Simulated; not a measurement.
# linear Ir chain: one bond drawn out, part 2 of 5

Aim: how does the conductance of a linear Ir chain fall as one bond is opened?

DFT PBE, plane waves, PAW; relaxation of a chain's period (the session's first sound run).

So far. Step 2 (Relaxation of atoms and period): The cell's length comes to 2.283 Å with an absolute moment of 0.65 μB a cell. That is -13 % against the start, more than a small adjustment.

## 3. The wire at its relaxed period

This step: DFT PBE, plane waves, PAW; channels and complex bands of a perfect chain.

At the relaxed period the Bloch states of the perfect chain are found at each energy: those that move forward count the open channels, and those that decay describe how a disturbance dies away inside the wire itself. An energy step of 0.035 eV is under the 0.039 eV that the program asks for its thermal average at 300 K.

input.yaml

```yaml
crystal:
  lattice:
    - [7.5, 0.0, 0.0]
    - [0.0, 7.5, 0.0]
    - [0.0, 0.0, 2.2830004063]
  atoms:
    - { symbol: Ir, position: [0.5, 0.5, 0.0], spin: 0.46 }
magnetization:
  spin_polarized: true
kpoints:
  mp_grid: { grid: [1, 1, 36] }
scf:
  occupations: { method: fermi_dirac, width: 0.05 }
hamiltonian:
  xc: pbe
output:
  transmission:
    e_range: [-2, 2]
    de: 0.035
    kmesh: [1, 1]
    reduced_basis: true
    leads: [[0, 0]]
```

Command:

```
$ dft run input.yaml --threads 4 --pin off --max-ram 8192MiB --backend cpu --events-out ev --progress --plain --runs-dir out
```

Numbers of over 12 decimals in the logs are rounded to 6 here.

The program printed:

```text
[...]
Crystal: 1 atoms, lattice volume = 128.419 Å³
Basis set: ecut = 420 eV, 2511 PW (Γ)
Bands: 13, of which v1, the nominal top of the filled ones, is band 9 counted from 1 (8 counted from 0)
Symmetry: 16 space group operations
[...]
k-points: 19 of 36
[...]
Starting moments: Σ|m| = 0.46 μB on 1 of 1 site
[...]
SCF iter  10: F=-11931.508700 eV  HF=-11931.508700 eV  |F-HF|=1.09e-11  |Δ(HF+E_count)|=  3.58e-10  Δρ=1.11e-7 (↑3.57e-8 ↓1.11e-7)  dr2=7.48e-12  dr2_m=4.51e-12  M=0.663 μB ∫|m|=0.666 μB  ethr=3.96e-12  ⟨swp⟩=1.6  Hψ=1423  notcnv=0
SCF 1 converged in 10 iterations: F = -11931.508700 eV  dr2 = 7.48e-12
[...]
transmission: 6 of 36 steps passed
transmission: 9 of 36 steps passed
[...]
transmission: 36 of 36 steps passed
SCF converged after 10 iterations
Magnetization: 0.6633 μB (8.8316 up, 8.1684 down)
Absolute magnetization: 0.6662 μB (∫|ρ↑−ρ↓|, with the PAW one-centre terms)
[...]
Per-site moments (μB) at R_I (Å): [(0.483457, 0.941738)]
Free energy (F): -11931.508700 eV
[...]
Internal energy: -11931.492685 eV  (E = F + TS)
E sigma→0 (E₀):  -11931.500693 eV
Entropy (-TS):   -0.016015 eV (-16.015 meV/atom)
Fermi energy:    -2.308318 eV
[...]
--- Band table (eV; the first three rows and the last of 38) ---
  k-point 0 ↑: bands = [... 5 lower, -4.5959, -4.1387, -4.1336, -0.3685, -0.3685, 0.6953, 0.6953, 2.8597]
  k-point 1 ↑: bands = [... 5 lower, -4.5786, -4.1287, -4.1237, -0.5526, -0.5526, 0.8458, 0.8458, 2.8812]
  k-point 2 ↑: bands = [... 5 lower, -4.5270, -4.0989, -4.0939, -0.9542, -0.9542, 1.1509, 1.1509, 2.9459]
  k-point 18 ↓: bands = [... 5 lower, -6.6007, -2.0408, -2.0391, -1.1515, 3.1994, 8.1830, 8.1830, 8.3230]
--- Transmission ---
  basis      : 497 plane waves across, 3 finite elements along
  points     : 1, standing for a mesh of 1 x 1
  filling    : by the input's occupations and mesh, since the crystals that have channels conduct as metals do. If one of these is a semiconductor, that mesh has misplaced its level
  energies   : 115 from -2.000000 to 1.990000 eV about the Fermi level, 0.035000 eV apart; the leads are filled to 0.000000 eV, and channels, transmission and decay are at -0.005000 eV
  crystal 0  : Ir1, at the sites [0, 0], period 2.2830 Å: whole cells are its period
    offset         : up to 0.0000 Å between an atom of the period and one for which it stands
    filled         : 5.9 meV over the level at which it is neutral
    channels       : 4.000000e0 up, 6.000000e0 down
    conductance    : 6.8872e14 S/m² at 300 K; may be off by some 0.0 % by where its bands' edges are placed, 0.0 % from the distance to neutral
```

Elapsed: 14 s, on 4 threads of AMD EPYC 7R43, shared host; peak memory 0.47 GiB; 45 s of CPU time.

Reading the cycles: dr2 is the Hartree energy of the density residual (eV), the measure of convergence; HF is the Harris–Foulkes estimate of the energy, which meets the free energy F at convergence.

Numbers from this step:

```yaml
energy_at_zero_smearing: -11931.5007 eV
total_moment: 0.6633 μB
absolute_moment: 0.6662 μB
channels_at_the_energy_nearest_the_fermi_level_spin_up: 4
channels_at_the_energy_nearest_the_fermi_level_spin_down: 6
conductance_of_the_lead_as_this_run_defines_it: 5.000 G₀
band_gap: 0 eV
```

The open channels of the lead by energy, zero at the Fermi level:

```
energy (eV)  spin up  spin down
      -2.00        4          3
      -1.90        4          4
      -1.79        6          4
      -1.69        6          4
      -1.58        6          4
      -1.48        6          4
      -1.37        6          4
      -1.23        6          6
      -1.12        6          6
      -1.02        6          6
      -0.92        6          6
      -0.81        6          6
      -0.70        6          6
      -0.60        6          6
      -0.49        6          6
      -0.39        6          6
      -0.28        4          6
      -0.18        4          6
      -0.07        4          6
      -0.01        4          6
       0.07        4          6
       0.17        4          6
       0.28        4          4
       0.38        4          4
       0.48        4          4
       0.59        4          4
       0.69        3          4
       0.80        3          4
       0.91        3          4
       1.01        3          4
       1.11        3          4
       1.22        3          3
       1.36        3          3
       1.47        3          3
       1.57        3          3
       1.68        3          3
       1.78        3          3
       1.89        3          3
       1.99        1          3
```

Spin up; the slowest values at each energy, most degenerate partners merged, listed up to 1.5 1/Å. Im kz of the slowest decaying states against energy, zero at the Fermi level:

```
energy (eV)  decay 1 (Å⁻¹)  decay 2 (Å⁻¹)  decay 3 (Å⁻¹)  decay 4 (Å⁻¹)
     -2.000          0.310          0.315           1.35           1.39
     -1.790           1.33           1.37              -              -
     -1.615           1.31           1.35           1.50              -
     -1.405           1.29           1.33           1.48              -
     -1.195           1.27           1.31           1.46              -
     -0.985           1.25           1.29           1.44              -
     -0.810           1.23           1.27           1.42              -
     -0.600           1.21           1.25           1.40              -
     -0.390           1.19           1.22           1.38              -
     -0.215          0.202          0.202           1.17           1.20
     -0.005          0.349          0.349           1.14           1.18
      0.205          0.441          0.441           1.12           1.16
      0.415          0.510          0.511           1.10           1.13
      0.590          0.557          0.557           1.08           1.11
      0.800          0.130          0.605          0.605           1.05
      1.010          0.218          0.645          0.645           1.03
      1.185          0.267          0.674          0.675           1.01
      1.395          0.312          0.706          0.706          0.979
      1.605          0.348          0.733          0.733          0.953
      1.815          0.379          0.758          0.758          0.926
```

Spin down; the slowest values at each energy, most degenerate partners merged, listed up to 1.5 1/Å. Table of Im kz of the slowest decaying states by energy, zero at the Fermi level:

```
energy (eV)  decay 1 (Å⁻¹)  decay 2 (Å⁻¹)  decay 3 (Å⁻¹)  decay 4 (Å⁻¹)
     -2.000          0.120          0.593          0.597           1.36
     -1.790          0.499          0.504           1.34           1.37
     -1.615          0.400          0.406           1.32           1.35
     -1.405          0.220          0.230           1.30           1.33
     -1.195           1.28           1.31           1.46              -
     -0.985           1.26           1.29           1.44              -
     -0.810           1.24           1.27           1.43              -
     -0.600           1.22           1.25           1.41              -
     -0.390           1.20           1.23           1.39              -
     -0.215           1.18           1.21           1.37              -
     -0.005           1.15           1.18           1.35              -
      0.205           1.13           1.16           1.33              -
      0.415          0.240          0.241           1.11           1.14
      0.590          0.348          0.348           1.09           1.11
      0.800          0.436          0.436           1.06           1.09
      1.010          0.503          0.503           1.04           1.06
      1.185         0.0648          0.548          0.548           1.01
      1.395          0.185          0.594          0.594          0.989
      1.605          0.248          0.633          0.633          0.962
      1.815          0.295          0.667          0.667          0.935
```

By hand: the program gives 6.8872 × 10^14 S/m² over the cell's cross-section of 56.25 Å² = 5.625 × 10^-19 m², so one cell conducts 3.874 × 10^-4 S. Divided by G0 = 2e²/h = 7.748 × 10^-5 S this is 5.00 G0, a resistance of 2.58 kΩ.

At the computed energy nearest the Fermi level there are 4 spin-up and 6 spin-down channels, and the thermal average gives 5.00 G₀.

## 4. Transmission between the leads, stretch of the bond -0.2 Å, k-mesh 1×1×5

This step: DFT PBE, plane waves, PAW; transmission of a junction in a chain.

System of this step: linear Ir chain. The cell holds 12 atoms: 12 Ir. Its edges and angles: a = 7.500 Å, b = 7.500 Å, c = 27.196 Å, α = 90.0°, β = 90.0°, γ = 90.0°. Vacuum lies along a and b. The structure's axis is c.

The cell is now read as a scatterer between two semi-infinite leads, named by two sites one period apart. The scattering states in its self-consistent potential are matched to the leads' states at each energy. One point across is taken, as for a wire in vacuum.

input.yaml

```yaml
crystal:
  lattice:
    - [7.5, 0.0, 0.0]
    - [0.0, 7.5, 0.0]
    - [0.0, 0.0, 27.196004876]
  atoms:
    - { symbol: Ir, position: [0.5, 0.5, 0.0], spin: 0.46 }
    - { symbol: Ir, position: [0.5, 0.5, 0.083946168], spin: 0.46 }
    - { symbol: Ir, position: [0.5, 0.5, 0.167892337], spin: 0.46 }
    - { symbol: Ir, position: [0.5, 0.5, 0.251838505], spin: 0.46 }
    - { symbol: Ir, position: [0.5, 0.5, 0.335784674], spin: 0.46 }
    - { symbol: Ir, position: [0.5, 0.5, 0.419730842], spin: 0.46 }
    - { symbol: Ir, position: [0.5, 0.5, 0.496322989], spin: 0.46 }
    - { symbol: Ir, position: [0.5, 0.5, 0.580269158], spin: 0.46 }
    - { symbol: Ir, position: [0.5, 0.5, 0.664215326], spin: 0.46 }
    - { symbol: Ir, position: [0.5, 0.5, 0.748161495], spin: 0.46 }
    - { symbol: Ir, position: [0.5, 0.5, 0.832107663], spin: 0.46 }
    - { symbol: Ir, position: [0.5, 0.5, 0.916053832], spin: 0.46 }
magnetization:
  spin_polarized: true
kpoints:
  mp_grid: { grid: [1, 1, 5] }
scf:
  occupations: { method: fermi_dirac, width: 0.05 }
hamiltonian:
  xc: pbe
output:
  transmission:
    e_range: [-2, 2]
    de: 0.035
    kmesh: [1, 1]
    reduced_basis: true
    leads: [[11, 0]]
  dos: { projected: true, e_range: [-4, 3] }
  write_potential: true
  write_density: true
  volumetric_format: npy
```

The program printed:

```text
[...]
Crystal: 12 atoms, lattice volume = 1529.775 Å³
Basis set: ecut = 420 eV, 29915 PW (Γ)
Bands: 126, of which v1, the nominal top of the filled ones, is band 102 counted from 1 (101 counted from 0)
Symmetry: 16 space group operations
[...]
k-points: 3 of 5
[...]
Starting moments: Σ|m| = 5.52 μB on 12 of 12 sites
[...]
SCF iter  14: F=-143177.647441 eV  HF=-143177.647441 eV  |F-HF|=2.24e-9  |Δ(HF+E_count)|=   4.51e-9  Δρ=3.53e-7 (↑2.05e-7 ↓3.53e-7)  dr2=3.52e-9  dr2_m=7.95e-10  M=7.738 μB ∫|m|=7.797 μB  ethr=6.38e-12  ⟨swp⟩=11.8  Hψ=2669  notcnv=0
SCF 1 converged in 14 iterations: F = -143177.647441 eV  dr2 = 3.52e-9
[...]
transmission: 68 of 408 steps passed
transmission: 102 of 408 steps passed
[...]
transmission: 408 of 408 steps passed
WARN: The output density's exchange-correlation potential varies sharply where the density is thin. Do not read a vacuum level from v_tot or v_xc, or from such a field of the output density. On a cell that repeats whose density bears no net charge and no dipole along the vacuum's axis use v_es (v_loc + v_h of the components); under efield.dipole_correction with no amplitude use v_es + v_field, which holds any externa [...]
SCF converged after 14 iterations
Magnetization: 7.7375 μB (105.8688 up, 98.1312 down)
Absolute magnetization: 7.7969 μB (∫|ρ↑−ρ↓|, with the PAW one-centre terms)
[...]
Per-site moments (μB) at R_I (Å): [(0.548065, 0.941738), (0.390683, 0.941738), (0.408818, 0.941738), (0.575772, 0.941738), (0.550628, 0.941738), (0.292875, 0.859238), (0.292875, 0.859238), (0.550628, 0.941738), (0.575772, 0.941738), (0.408818, 0.941738), (0.390683, 0.941738), (0.548065, 0.941738)]
Free energy (F): -143177.647441 eV
[...]
Internal energy: -143177.461472 eV  (E = F + TS)
E sigma→0 (E₀):  -143177.554456 eV
Entropy (-TS):   -0.185969 eV (-15.497 meV/atom)
Fermi energy:    -2.278623 eV
[...]
--- Band table (eV; the first three rows and the last of 6) ---
  k-point 0 ↑: bands = [... 98 lower, -2.7525, -2.7047, -2.7042, -2.6759, -2.6753, -2.6674, -2.5692, -2.5690, ... 20 higher]
  k-point 1 ↑: bands = [... 98 lower, -2.7376, -2.6626, -2.6626, -2.6479, -2.6475, -2.5738, -2.5735, -2.5085, ... 20 higher]
  k-point 2 ↑: bands = [... 98 lower, -2.6427, -2.6189, -2.6186, -2.5857, -2.5854, -2.3473, -2.3471, -2.3471, ... 20 higher]
  k-point 2 ↓: bands = [... 98 lower, -2.2346, -2.0766, -2.0766, -2.0636, -2.0449, -2.0431, -2.0187, -2.0171, ... 20 higher]
--- Transmission ---
  basis      : 497 plane waves across, 34 finite elements along
  points     : 1, standing for a mesh of 1 x 1
[...]
crystal 0  : Ir1, at the sites [11, 0], period 2.2830 Å, over 27.40 Å; its Hamiltonian steps by up to 70.5 meV: too much for a lead, lay more layers or, if its atoms are ordered, name the step of that order
[...]
filled         : 10.9 meV under the level at which it is neutral
    channels       : 4.000000e0 up, 6.000000e0 down
[...]
junction   : crystal 0 to crystal 0, -0.44 to 24.47 Å
    transmission   : 3.565818e0 up, 5.703563e0 down
    error estimate : 4.374647e-4 up, 1.928198e-3 down from the reduction of the transverse basis, at the most 4.849005e-3 at 0.275000 eV
    conductance    : 6.3971e14 S/m² at 300 K (6.3977e14 on every other energy)
    error estimate : 0.0 % from the energy spacing and 0.0 % from band edges of the leads and from resonances (wavevectors taken as independent; lower de), 0.0 % from the reduction of the transverse basis, 1.4 % from the steps of its leads' Hamiltonians or their offsets (lay more layers), 0.1 % from the distance to neutral
    resistance     : 9.2247e-5 Ω µm² beyond half of each lead's own
```

The job ended after 98 s (4 threads; peak memory 3.6 GiB; 6 min of CPU time).

This step gave:

| Quantity | Value |
| --- | --- |
| energy at zero smearing | -143177.5545 eV |
| total moment | 7.738 μB |
| absolute moment | 7.797 μB |
| transmission at the energy nearest the Fermi level, spin up | 3.566 |
| transmission at the energy nearest the Fermi level, spin down | 5.704 |
| step of the lead's Hamiltonian | 70.5 meV |
| conductance of the junction | 4.644 G₀ |

The transmission by energy, zero at the Fermi level:

```
energy (eV)  spin up  spin down
     -2.000     3.52       2.78
     -1.895     3.50       2.99
     -1.790     3.64       3.15
     -1.685     5.45       3.25
     -1.615     4.78       3.32
     -1.510     4.27       3.45
     -1.405     4.61       3.55
     -1.300     5.27       3.62
     -1.195     5.52       4.03
     -1.090     5.48       4.37
     -0.985     5.54       4.92
     -0.915     5.68       5.19
     -0.810     5.79       5.38
     -0.775     5.79       5.42
     -0.705     5.66       5.51
     -0.600     4.83       5.64
     -0.495     4.49       5.73
     -0.390     5.79       5.77
     -0.285     3.76       5.80
     -0.215     3.72       5.83
     -0.110     3.64       5.80
     -0.005     3.57       5.70
      0.100     3.50       5.82
      0.170     3.47       5.91
      0.205     3.47       5.88
      0.310     3.48       3.94
      0.415     3.54       3.95
      0.485     3.60       3.95
      0.590     3.61       3.94
      0.695     2.80       3.92
      0.800     2.81       3.87
      0.905     2.82       3.77
      1.010     2.83       3.63
      1.115     2.83       3.48
      1.185     2.83       3.29
      1.290     2.82       2.85
      1.395     2.81       2.83
      1.500     2.77       2.81
      1.605     2.71       2.79
      1.710     2.60       2.77
      1.815     2.36       2.76
      1.885     1.94       2.75
```

Table of open channels of the lead by energy, zero at the Fermi level:

```
energy (eV)  spin up  spin down
     -2.000        4          3
     -1.790        6          4
     -1.615        6          4
     -1.405        6          4
     -1.195        6          6
     -0.985        6          6
     -0.810        6          6
     -0.600        6          6
     -0.390        6          6
     -0.215        4          6
     -0.005        4          6
      0.205        4          6
      0.415        4          4
      0.590        4          4
      0.800        3          4
      1.010        3          4
      1.185        3          4
      1.395        3          3
      1.605        3          3
      1.815        3          3
```

Projected DOS an atom over height of the atomic layer and energy from the Fermi level. Layers: Ir Ir Ir Ir Ir Ir Ir Ir Ir Ir Ir Ir (hydrogen named only where alone); broadened by a Gaussian of 0.15 eV, since few k-points sample the long cell.

Ten even steps from '_' (0.35 states/eV) to '@' (3.47 states/eV), each cell a mean:
```
..______....______......
........................
..::............::......
----::::::::::::----::::
======--------==========
++++**++====++**++++++++
********++++************
%%%%############%%%%####
%%####%%++++%%####%%####
%%##%%@@====@@%%##%%%%%%
@@@@@@@@----@@@@@@@@@@@@
@@%%####++++####%%@@####
####@@##%%%%##@@####%%%%
++****++####++****++####
::--::==####==::--::----
..::..--------..::......
__..__::....::__..__....
..____..____..____..____
::__..::____::..__::____
..__..::____::..__......
__..::..____..::..__::::
..--==..____..==--..::::
```
Columns: height of the atomic layer (Å) from 2.28 to 27.2; rows upwards: energy from the Fermi level (eV) from -3.98 to 1.47.

Site moment by atom:

```
atom  site moment (μB)
 Ir1             0.548
 Ir2             0.391
 Ir3             0.409
 Ir4             0.576
 Ir5             0.551
 Ir6             0.293
 Ir7             0.293
 Ir8             0.551
 Ir9             0.576
Ir10             0.409
Ir11             0.391
Ir12             0.548
```

By hand: the program gives 6.3971 × 10^14 S/m² over the cell's cross-section of 56.25 Å² = 5.625 × 10^-19 m², so one cell conducts 3.598 × 10^-4 S. Divided by G0 = 2e²/h = 7.748 × 10^-5 S this is 4.64 G0, a resistance of 2.78 kΩ.

The conductance is 4.64 G₀, with 4 spin-up and 6 spin-down channels open in the lead. The lead's Hamiltonian steps by 70.5 meV, which the program calls too much for a lead.

(Continued in part 3 of 5.)

[Logs are printed without paths, hosts, clocks, repeated set-up lines and the standing remarks that a program may print on its own settings, such as how far it seeks lower states.]

[Hosts, paths, dates, database ids (printed as entryN), source tags and the programs' standing remarks are cut or masked in the printed files.]
